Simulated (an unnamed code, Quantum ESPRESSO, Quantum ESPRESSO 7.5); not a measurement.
# Band edges of W2CF2 MXene, 1 layer under strain

Wanted: deformation of the bands of W2CF2 MXene, 1 layer, driven from Python.

Program: Quantum ESPRESSO 7.5. Level of theory: plane-wave DFT, PBE, GBRV ultrasoft pseudopotentials (geometry by the unnamed code with PAW datasets; geometry under PBE). Results are calculated unless marked as measured.

### 1. Set-up

The cell holds 5 atoms: 2 F, 2 W and 1 C. Its edges and angles: a = 3.125 Å, b = 3.125 Å, c = 19.318 Å, α = 90.0°, β = 90.0°, γ = 120.0°. It derives from W2CF2. Vacuum lies along c.

Coordinates:

```cif
data_structure
_symmetry_space_group_name_H-M 'P 1'
_symmetry_Int_Tables_number 1
_cell_length_a 3.1254
_cell_length_b 3.1254
_cell_length_c 19.3176
_cell_angle_alpha 90.000
_cell_angle_beta 90.000
_cell_angle_gamma 120.000
_cell_volume 163.42
loop_
_atom_site_label
_atom_site_type_symbol
_atom_site_fract_x
_atom_site_fract_y
_atom_site_fract_z
_atom_site_occupancy
F1 F 0.33333 0.66667 0.38825 1
W2 W 0.66667 0.33333 0.43616 1
C3 C 0.00000 0.00000 0.50000 1
W4 W 0.33333 0.66667 0.56384 1
F5 F 0.66667 0.33333 0.61175 1
```

### 2. Relaxation with the unnamed code

A relaxation in the unnamed code fixes the structure of this slab for the runs on it.

Input file input.yaml:

```yaml
crystal:
  lattice:
    - [3.125408, 0.0, 0.0]
    - [-1.562704, 2.7066827252, 0.0]
    - [0.0, 0.0, 19.3175949258]
  atoms:
    - { symbol: F, position: [0.3333333333, 0.6666666667, 0.3882470892] }
    - { symbol: W, position: [0.6666666667, 0.3333333333, 0.436161684] }
    - { symbol: C, position: [0.0, 0.0, 0.5] }
    - { symbol: W, position: [0.3333333333, 0.6666666667, 0.563838316] }
    - { symbol: F, position: [0.6666666667, 0.3333333333, 0.6117529108] }
kpoints:
  mp_grid: { grid: [12, 12, 1] }
hamiltonian:
  xc: pbe
scf:
  occupations: { method: fermi_dirac, width: 0.05 }
  convergence: { dr2_threshold: 1.0e-08 }
efield:
  axis: 3
  dipole_correction: true
  ramp_position: 0.97
  ramp_width: 0.04
relax:
  f_tol: 0.01
  cell: { fix: [c, alpha, beta] }
output:
  write_potential: true
  write_density: true
  volumetric_format: npy
```

On the command line:

```sh
> dft run input.yaml --threads 2 --pin off --max-ram 4096MiB --backend cpu --events-out ev --progress --plain --runs-dir out
```

Numbers of over 12 decimals in the logs are rounded to 6 here.

The program printed:

```text
Warning: relax.cell: scf.convergence.dr2_threshold = 1e-8 eV is looser than the 5e-10 eV advised for a relaxation that steers and ends on the stress (1e-10 eV for each atom of the cell: 5). What an SCF threshold leaves in a stress goes as its square root, and in the free energy as the threshold itself, and one threshold admits the most on a small cell: [figures from the program's tests cut] Set scf.convergence.dr2_threshold to 5e-10 eV or tighter. The threshold is an SCF's pass mark: one that does not reach it within its budget of iterations ends unconverged, or closes short of it on a stop that the run arms, and scf.convergence.dr2_threshold's page says what that costs each kind of run
Engine: dft, aarch64-unknown-linux-gnu
Pseudopotentials: kind: paw
Pseudopotential: F, paw, valence charge 7, recommended cutoff 420 eV (normal), F.paw
Pseudopotential: W, paw, valence charge 14, recommended cutoff 420 eV (normal), W.paw
Pseudopotential: C, paw, valence charge 4, recommended cutoff 420 eV (normal), C.paw
Functional definition: PBE
  parameter kappa = 0.804
  parameter beta = 0.066725
  exchange = pbe_x(kappa = kappa, mu = beta*pi^2/3)
  correlation = pbe_c(beta = beta)
Crystal: 5 atoms, lattice volume = 163.417 Å³
Basis set: ecut = 420 eV, 3173 PW (Γ), exchange–correlation on 48×48×270 points (8 copies of the dense FFT grid, shifted against one another)
Bands: 28, of which v1, the nominal top of the filled ones, is band 23 counted from 1 (22 counted from 0)
Symmetry: 6 space group operations
k-points: 19 of 144 (time reversal used)
Non-local potential: F, projectors of the file, l = 0: 2, l = 1: 2, l = 2: 1
Non-local potential: W, projectors of the file, l = 0: 3, l = 1: 2, l = 2: 2, l = 3: 1
Non-local potential: C, projectors of the file, l = 0: 2, l = 1: 2, l = 2: 1
PAW form: soft (Blöchl's): semilocal exchange-correlation on the pseudo side does not see the compensation charge
PAW one-centre angular grid: F, 110 points (default); XC on 64 Gauss nodes
PAW one-centre angular grid: W, 590 points (default); XC on 64 Gauss nodes
PAW one-centre angular grid: C, 110 points (default); XC on 64 Gauss nodes
Initial density: superposition of atomic densities (neutral atoms: chi_scale 0, normalization atom), corrected by the library's trained network
Initial wavefunctions: pseudopotential atomic-orbital guess
Functional: x = pbe(κ = 0.804, μ = 0.219515), c = pbe(β = 0.066725)
SCF iter   1: F=—  HF=-22631.594403 eV  |F-HF|=—  |Δ(HF+E_count)|=         —  Δρ=8.71e-3  dr2=3.54e-1  ethr=1.77e-3  p=-0.001 e·Å  D=-1.48e-3 V/Å  ΔV_dip=0.03 eV  dr2_dipole=1.04e-4  V_vac-E_F(+/−)=3.58/3.55 eV  ⟨swp⟩=7.8  Hψ=2838  notcnv=0
efield: sawtooth ramp at fractional position 0.9700 (set: `efield.ramp_position`, or a place that a band, a saddle search or an elastic batch's reference lends), width 0.0400; the density the first Hamiltonian is built on has a dipole p = -0.001 e·Å; the dipole correction subtracts the counter field D = -1.48e-3 V/Å, which shifts the + side's vacuum level by +0.03 eV against the − side's; the planar-averaged density in the ramp window peaks in size at 1.1e-4 e/Å³
preconditioner: auto → LDOS  [metal: Δε(μ)=0.001 eV  Ē_g=8.708 eV  σ=0.050 eV  W_gap=0.00  n_scr=12 (ndim 8)  ℏωp=14.8 eV  f_vac=0.642  D(μ)=5.24/eV (n_scr^D=32)  β→1.0]
SCF iter   2: F=—  HF=-22631.539775 eV  |F-HF|=—  |Δ(HF+E_count)|=   5.46e-2  Δρ=5.61e-3  dr2=6.88e-2  ethr=7.69e-4  p=0.000 e·Å  D=1.09e-5 V/Å  ΔV_dip=-0.00 eV  dr2_dipole=1.04e-6  V_vac-E_F(+/−)=3.00/3.00 eV  ⟨swp⟩=3.3  Hψ=1106  notcnv=0
SCF iter   3: F=—  HF=-22631.529966 eV  |F-HF|=—  |Δ(HF+E_count)|=   9.81e-3  Δρ=2.06e-3  dr2=2.55e-2  ethr=1.50e-4  p=-0.000 e·Å  D=-1.34e-4 V/Å  ΔV_dip=0.00 eV  dr2_dipole=5.47e-6  V_vac-E_F(+/−)=2.99/2.98 eV  ⟨swp⟩=2.7  Hψ=1049  notcnv=0
SCF iter   4: F=—  HF=-22631.528077 eV  |F-HF|=—  |Δ(HF+E_count)|=   1.89e-3  Δρ=1.35e-3  dr2=4.15e-3  ethr=5.54e-5  p=-0.000 e·Å  D=-6.70e-5 V/Å  ΔV_dip=0.00 eV  dr2_dipole=6.85e-7  V_vac-E_F(+/−)=2.81/2.81 eV  ⟨swp⟩=2.2  Hψ=791  notcnv=0
SCF iter   5: F=—  HF=-22631.527285 eV  |F-HF|=—  |Δ(HF+E_count)|=   7.92e-4  Δρ=3.52e-4  dr2=3.25e-4  ethr=9.03e-6  p=0.000 e·Å  D=3.80e-5 V/Å  ΔV_dip=-0.00 eV  dr2_dipole=1.11e-8  V_vac-E_F(+/−)=2.72/2.72 eV  ⟨swp⟩=2.5  Hψ=758  notcnv=0
SCF iter   6: F=—  HF=-22631.527354 eV  |F-HF|=—  |Δ(HF+E_count)|=   6.89e-5  Δρ=9.45e-5  dr2=2.19e-5  ethr=7.08e-7  p=0.000 e·Å  D=4.07e-5 V/Å  ΔV_dip=-0.00 eV  dr2_dipole=1.25e-7  V_vac-E_F(+/−)=2.69/2.69 eV  ⟨swp⟩=2.4  Hψ=834  notcnv=0
SCF iter   7: F=—  HF=-22631.527372 eV  |F-HF|=—  |Δ(HF+E_count)|=   1.81e-5  Δρ=3.70e-5  dr2=1.99e-6  ethr=4.76e-8  p=0.000 e·Å  D=2.39e-5 V/Å  ΔV_dip=-0.00 eV  dr2_dipole=1.09e-11  V_vac-E_F(+/−)=2.70/2.70 eV  ⟨swp⟩=3.1  Hψ=949  notcnv=0
SCF iter   8: F=—  HF=-22631.527302 eV  |F-HF|=—  |Δ(HF+E_count)|=   7.02e-5  Δρ=1.17e-5  dr2=4.00e-7  ethr=4.32e-9  p=0.000 e·Å  D=1.04e-5 V/Å  ΔV_dip=-0.00 eV  dr2_dipole=1.74e-8  V_vac-E_F(+/−)=2.70/2.70 eV  ⟨swp⟩=2.3  Hψ=845  notcnv=0
SCF iter   9: F=—  HF=-22631.527302 eV  |F-HF|=—  |Δ(HF+E_count)|=   9.43e-8  Δρ=5.16e-6  dr2=1.07e-7  ethr=8.69e-10  p=0.000 e·Å  D=1.14e-5 V/Å  ΔV_dip=-0.00 eV  dr2_dipole=4.67e-9  V_vac-E_F(+/−)=2.70/2.70 eV  ⟨swp⟩=2.3  Hψ=803  notcnv=0
SCF iter  10: F=-22631.527302 eV  HF=-22631.527302 eV  |F-HF|=1.44e-9  |Δ(HF+E_count)|=   1.98e-8  Δρ=1.61e-6  dr2=6.28e-9  ethr=2.17e-11  p=0.000 e·Å  D=8.06e-6 V/Å  ΔV_dip=-0.00 eV  dr2_dipole=1.45e-10  V_vac-E_F(+/−)=2.70/2.70 eV  ⟨swp⟩=9.4  Hψ=4440  notcnv=0
SCF 1 converged in 10 iterations: F = -22631.527302 eV  dr2 = 6.28e-9
  greatest PAW one-centre occupation: 0.999 electrons in one spin orbital (limit 2), on the W atom at site 1 (counted from 0), in its partial waves of l = 0
relax step   1: F+E_penalty+E_count = -22631.52730170 eV  Δ(F+E_penalty+E_count) = +0.000e0 eV  max|allowed force component| = 7.399e0 eV/Å  Δτ_max = 0.0000 Å  P = +8.970 GPa  Ω = 163.417 Å³  fix = [c, alpha, beta]  reactions: c +5.365 GPa  (10 SCF iters, accepted)
Crystal: 5 atoms, lattice volume = 168.001 Å³
Basis set: ecut = 420 eV, 3281 PW (Γ), exchange–correlation on 48×48×270 points (8 copies of the dense FFT grid, shifted against one another)
Initial density: handed on by an earlier stage of this run
Initial wavefunctions: those handed on with the density
iter 1 solved again at ethr=1.21e-3 eV; its pass at ethr=3.10e-3 eV (dr2=5.55e-1 eV) is discarded
[...]
relax step   7: F+E_penalty+E_count = -22635.60902638 eV  Δ(F+E_penalty+E_count) = +7.383e-5 eV  max|allowed force component| = 6.924e-3 eV/Å  Δτ_max = 0.0029 Å  P = -0.065 GPa  Ω = 181.796 Å³  energy of the carried Pulay correction = -1.977e-2 eV  fix = [c, alpha, beta]  reactions: c -0.204 GPa  (7 SCF iters, accepted)
[...]
relax step   8: F+E_penalty+E_count = -22635.65518509 eV  Δ(F+E_penalty+E_count) = -4.616e-2 eV  max|allowed force component| = 5.109e-3 eV/Å  Δτ_max = 0.0000 Å  P = +0.346 GPa  Ω = 181.796 Å³  fix = [c, alpha, beta]  reactions: c +0.019 GPa  stress off target by 5.09e-1 GPa on what of the cell is left free  SCF on the basis re-selected at this cell (its energy is not comparable with the rows above)  (8 SCF iters)
[...]
relax step   9: F+E_penalty+E_count = -22635.65575976 eV  Δ(F+E_penalty+E_count) = -5.747e-4 eV  max|allowed force component| = 1.044e-3 eV/Å  Δτ_max = 0.0052 Å  P = +0.030 GPa  Ω = 182.821 Å³  energy of the carried Pulay correction = -1.152e-3 eV  fix = [c, alpha, beta]  reactions: c +0.007 GPa  (7 SCF iters, accepted)
iter 1 solved again at ethr=2.82e-7 eV; its pass at ethr=3.10e-3 eV (dr2=1.30e-4 eV) is discarded
SCF iter   1: F=—  HF=-22635.656715 eV  |F-HF|=—  |Δ(HF+E_count)|=         —  Δρ=5.93e-5  dr2=4.02e-7  ethr=2.82e-7  p=0.000 e·Å  D=2.38e-6 V/Å  ΔV_dip=-0.00 eV  dr2_dipole=9.11e-10  V_vac-E_F(+/−)=4.36/4.36 eV  ⟨swp⟩=4.1  Hψ=4566  notcnv=0
efield: sawtooth ramp at fractional position 0.9700 (set: `efield.ramp_position`, or a place that a band, a saddle search or an elastic batch's reference lends), width 0.0400; the density the first Hamiltonian is built on has a dipole p = 0.000 e·Å; the dipole correction subtracts the counter field D = 2.38e-6 V/Å, which shifts the + side's vacuum level by -0.00 eV against the − side's; the planar-averaged density in the ramp window peaks in size at 3.2e-6 e/Å³
preconditioner: auto → LDOS  [insulator: Δε(μ)=0.224 eV  Ē_g=10.357 eV  σ=0.050 eV  W_gap=0.80  n_scr=12 (ndim 8)  ℏωp=15.0 eV  f_vac=0.656  D(μ)=0.67/eV (n_scr^D=4)  ε∞_Penn≈3.1  β→1.0]
SCF iter   2: F=—  HF=-22635.656967 eV  |F-HF|=—  |Δ(HF+E_count)|=   2.52e-4  Δρ=2.27e-5  dr2=6.37e-7  ethr=8.74e-10  p=0.000 e·Å  D=8.47e-6 V/Å  ΔV_dip=-0.00 eV  dr2_dipole=2.14e-8  V_vac-E_F(+/−)=4.36/4.36 eV  ⟨swp⟩=3.3  Hψ=1243  notcnv=0
SCF iter   3: F=—  HF=-22635.656967 eV  |F-HF|=—  |Δ(HF+E_count)|=   6.63e-8  Δρ=1.46e-5  dr2=8.82e-7  ethr=8.74e-10  p=-0.000 e·Å  D=-7.83e-6 V/Å  ΔV_dip=0.00 eV  dr2_dipole=1.16e-7  V_vac-E_F(+/−)=4.36/4.36 eV  ⟨swp⟩=2.9  Hψ=904  notcnv=0
SCF iter   4: F=—  HF=-22635.656966 eV  |F-HF|=—  |Δ(HF+E_count)|=   1.13e-6  Δρ=1.04e-5  dr2=2.68e-7  ethr=8.74e-10  p=0.000 e·Å  D=8.63e-6 V/Å  ΔV_dip=-0.00 eV  dr2_dipole=2.58e-8  V_vac-E_F(+/−)=4.36/4.36 eV  ⟨swp⟩=1.5  Hψ=548  notcnv=0
SCF iter   5: F=—  HF=-22635.656967 eV  |F-HF|=—  |Δ(HF+E_count)|=   7.64e-7  Δρ=4.76e-6  dr2=5.44e-8  ethr=5.82e-10  p=0.000 e·Å  D=5.64e-6 V/Å  ΔV_dip=-0.00 eV  dr2_dipole=5.13e-9  V_vac-E_F(+/−)=4.36/4.36 eV  ⟨swp⟩=1.2  Hψ=536  notcnv=0
SCF iter   6: F=-22635.656967 eV  HF=-22635.656967 eV  |F-HF|=2.53e-8  |Δ(HF+E_count)|=   2.73e-7  Δρ=1.04e-6  dr2=2.88e-9  ethr=2.17e-11  p=0.000 e·Å  D=3.63e-6 V/Å  ΔV_dip=-0.00 eV  dr2_dipole=2.57e-10  V_vac-E_F(+/−)=4.36/4.36 eV  ⟨swp⟩=10.8  Hψ=4532  notcnv=0
SCF 10 converged in 6 iterations: F = -22635.656967 eV  dr2 = 2.88e-9
relax step  10: F+E_penalty+E_count = -22635.65696702 eV  Δ(F+E_penalty+E_count) = -1.207e-3 eV  max|allowed force component| = 1.048e-3 eV/Å  Δτ_max = 0.0000 Å  P = +0.032 GPa  Ω = 182.821 Å³  fix = [c, alpha, beta]  reactions: c +0.005 GPa  stress off target by 4.55e-2 GPa on what of the cell is left free  SCF on the basis re-selected at this cell (its energy is not comparable with the rows above)  (6 SCF iters)
basis re-selected at this cell: Δ(F+E_penalty+E_count) = -1.207e-3 eV, ΔP = +0.002 GPa vs the last step (what re-selecting the basis moved, of the pressure what is left beyond the Pulay correction that the steps carried, after the strain that the cell walked since its last selection, with what the two solves' SCF thresholds leave and, on support functions, any second-order correction that the steps lacked; it is no m [...]
WARN: The output density's exchange-correlation potential varies sharply where the density is thin. Do not read a vacuum level from v_tot or v_xc, or from such a field of the output density. On a cell that repeats whose density bears no net charge and no dipole along the vacuum's axis use v_es (v_loc + v_h of the components); under efield.dipole_correction with no amplitude use v_es + v_field, which holds any externa [...]
SCF converged after 6 iterations
Free energy (F): -22635.656967 eV
Harris-Foulkes:  -22635.656967 eV  (|F-HF|=2.53e-8)
Internal energy: -22635.650402 eV  (E = F + TS)
E sigma→0 (E₀):  -22635.653685 eV
Entropy (-TS):   -0.006565 eV (-1.313 meV/atom)
Fermi energy:    2.182040 eV
Dipole field:    D = -0.000019 V/Å  (p = -0.000019 e·Å, saw-weighted, corrected)
Work function:   Φ+ = 4.3626 eV   Φ− = 4.3622 eV
Levels:          The Fermi level and band energies are counted from a zero that moves with the ramp; work functions are not
--- Per-component energies (eV) ---
  E_band       = -938.590223
  E_kinetic    = 1406.124004
  E_local      = -37218.216220  (includes V_loc(G=0)·N_el)
  E_nonlocal   = 177.674986
  E_hartree    = 17912.888153
  E_xc         = -740.705953
  E_vxc        = -740.627269  (∫ρ·V_xc dr)
  E_paw        = -17625.640886  (= ΣΔE_a)
  E_vpaw       = -389.324814  (= ΣTr[D̂ρ^β])
  E_aug_tail   = 0.003957  (compensation charges beyond the density's cutoff)
  E_efield     = 0.000000  (sawtooth field / dipole correction)
  E_vefield    = 0.000168  (∫n·V_field dr)
  E_ewald      = 13452.221558
  E_smearing   = -0.006565  (= −TS)
  E_closure    = 0.000000  (closes the sum)
  Σ components = -22635.656967   (vs F -22635.656967, Δ=0.00e0)
--- Forces (eV/Å), atoms counted from 1 ---
  atom   1  F     -0.00000000     0.00000000    -0.00103823
  atom   2  W      0.00000000    -0.00000000    -0.00067200
  atom   3  C      0.00000000     0.00000000     0.00003463
  atom   4  W     -0.00000000     0.00000000     0.00069038
  atom   5  F      0.00000000    -0.00000000     0.00103274
  max |Σ_I F_I| component: 4.75e-5 eV/Å
--- Stress (GPa, compression-positive) ---
        0.045459       0.000000       0.000000
        0.000000       0.045459       0.000000
        0.000000       0.000000       0.004521
  P = ⅓ Tr σ = 0.0318 GPa (0.318 kbar)
--- Band table (eV; the first three rows and the last of 19) ---
  k-point 0: bands = [... 19 lower, -3.1432, -1.2027, -1.2027, 1.7055, 2.0268, 3.1191, 3.1191, 4.0198, ... 1 higher]
  k-point 1: bands = [... 19 lower, -3.1171, -1.2563, -1.0570, 1.7584, 2.3096, 2.9403, 3.1187, 3.5886, ... 1 higher]
  k-point 2: bands = [... 19 lower, -3.0691, -1.3964, -0.6723, 1.6982, 2.5568, 3.1422, 3.1784, 3.2814, ... 1 higher]
  k-point 18: bands = [... 19 lower, -2.6899, -0.1011, 0.1334, 0.1334, 3.3411, 3.3411, 4.4695, 4.9970, ... 1 higher]
--- Relaxed structure (8 steps of the walk, 8 accepted, 2 SCFs on fresh bases) ---
  F+E_penalty+E_count = -22635.65696702 eV   max|allowed force component| = 1.048e-3 eV/Å   (the final SCF, on the basis selected at the relaxed cell)
  cell:  # Å, volume = 182.8214 Å³
    - [3.305763, 0, 0]
    - [-1.652881, 2.862875, 0]
    - [0, 0, 19.3175949258]
  atoms:
    - { symbol: F, position: [0.333333, 0.666667, 0.382047] }
    - { symbol: W, position: [0.666667, 0.333333, 0.452102] }
    - { symbol: C, position: [0, 0, 0.500000] }
    - { symbol: W, position: [0.333333, 0.666667, 0.547898] }
    - { symbol: F, position: [0.666667, 0.333333, 0.617953] }
```

Run time: 37 s. Hardware: 2 threads of Arm Neoverse V2, shared host; peak memory 0.51 GiB.

The steps of the relaxation:

```
step  energy less that of the first step (eV)  largest force component (eV/Å)  pressure (GPa)  volume (Å³)
   1                                   0.0000                          7.3986            8.97       163.42
   2                                  -3.2260                          4.5148            3.80       168.00
   3                                  -3.5029                          5.1656            8.55       172.32
   4                                  -4.0586                          0.5967            1.06       178.66
   5                                  -4.0814                          0.0448            0.28       181.10
   6                                  -4.0818                          0.0157           -0.06       181.67
   7                                  -4.0817                          0.0069           -0.06       181.80
  8*                                  -4.1279                          0.0051            0.35       181.80
   9                                  -4.1285                          0.0010            0.03       182.82
 10*                                  -4.1297                          0.0010            0.03       182.82
```

Relaxation steps marked * repeat the geometry before them on a plane-wave basis chosen anew for their cell, so energy and pressure can jump there.

Forces are held to the 6 operations that the run works with; a distortion that breaks them can't arise in this run.

```
cell as run  before  after  change
      a (Å)   3.125  3.306  +5.8 %
      b (Å)   3.125  3.306  +5.8 %
```

The atoms that moved most (Å, along periodic axes as changes of fractional coordinates times the final cell, across vacuum about the mean position):

```
atom     dx     dy      dz  length
  W4  0.000  0.000  -0.308   0.308
  W2  0.000  0.000   0.308   0.308
  F5  0.000  0.000   0.120   0.120
  F1  0.000  0.000  -0.120   0.120
```

Final coordinates:

```xyz
5
Lattice="3.3058 0.0000 0.0000 -1.6529 2.8629 0.0000 0.0000 0.0000 19.3176" Properties=species:S:1:pos:R:3
F     0.0000    1.9086    7.3802
W     1.6529    0.9543    8.7335
C     0.0000    0.0000    9.6588
W     0.0000    1.9086   10.5841
F     1.6529    0.9543   11.9374
```

Numbers from this step:

- free energy: -22635.6570 eV
- energy at zero smearing: -22635.6537 eV
- smearing term TS: 0.006565 eV
- Fermi energy: 2.182 eV
- symmetry operations: 6
- work function of the upper face: 4.363 eV
- work function of the lower face: 4.362 eV
- dipole along the normal: -1.91e-5 e·Å

[end of part 1 of 2]

[Logs are printed without paths, hosts, clocks, repeated set-up lines and the standing remarks that a program may print on its own settings, such as how far it seeks lower states.]

[Hosts, paths, dates, database ids (printed as entryN), source tags and the programs' standing remarks are cut or masked in the printed files.]

[Maps of the electrostatic potential energy from the unnamed code leave out the sawtooth potential of an applied field or a dipole correction, so their vacuum need not be flat; planar profiles and work functions include it.]
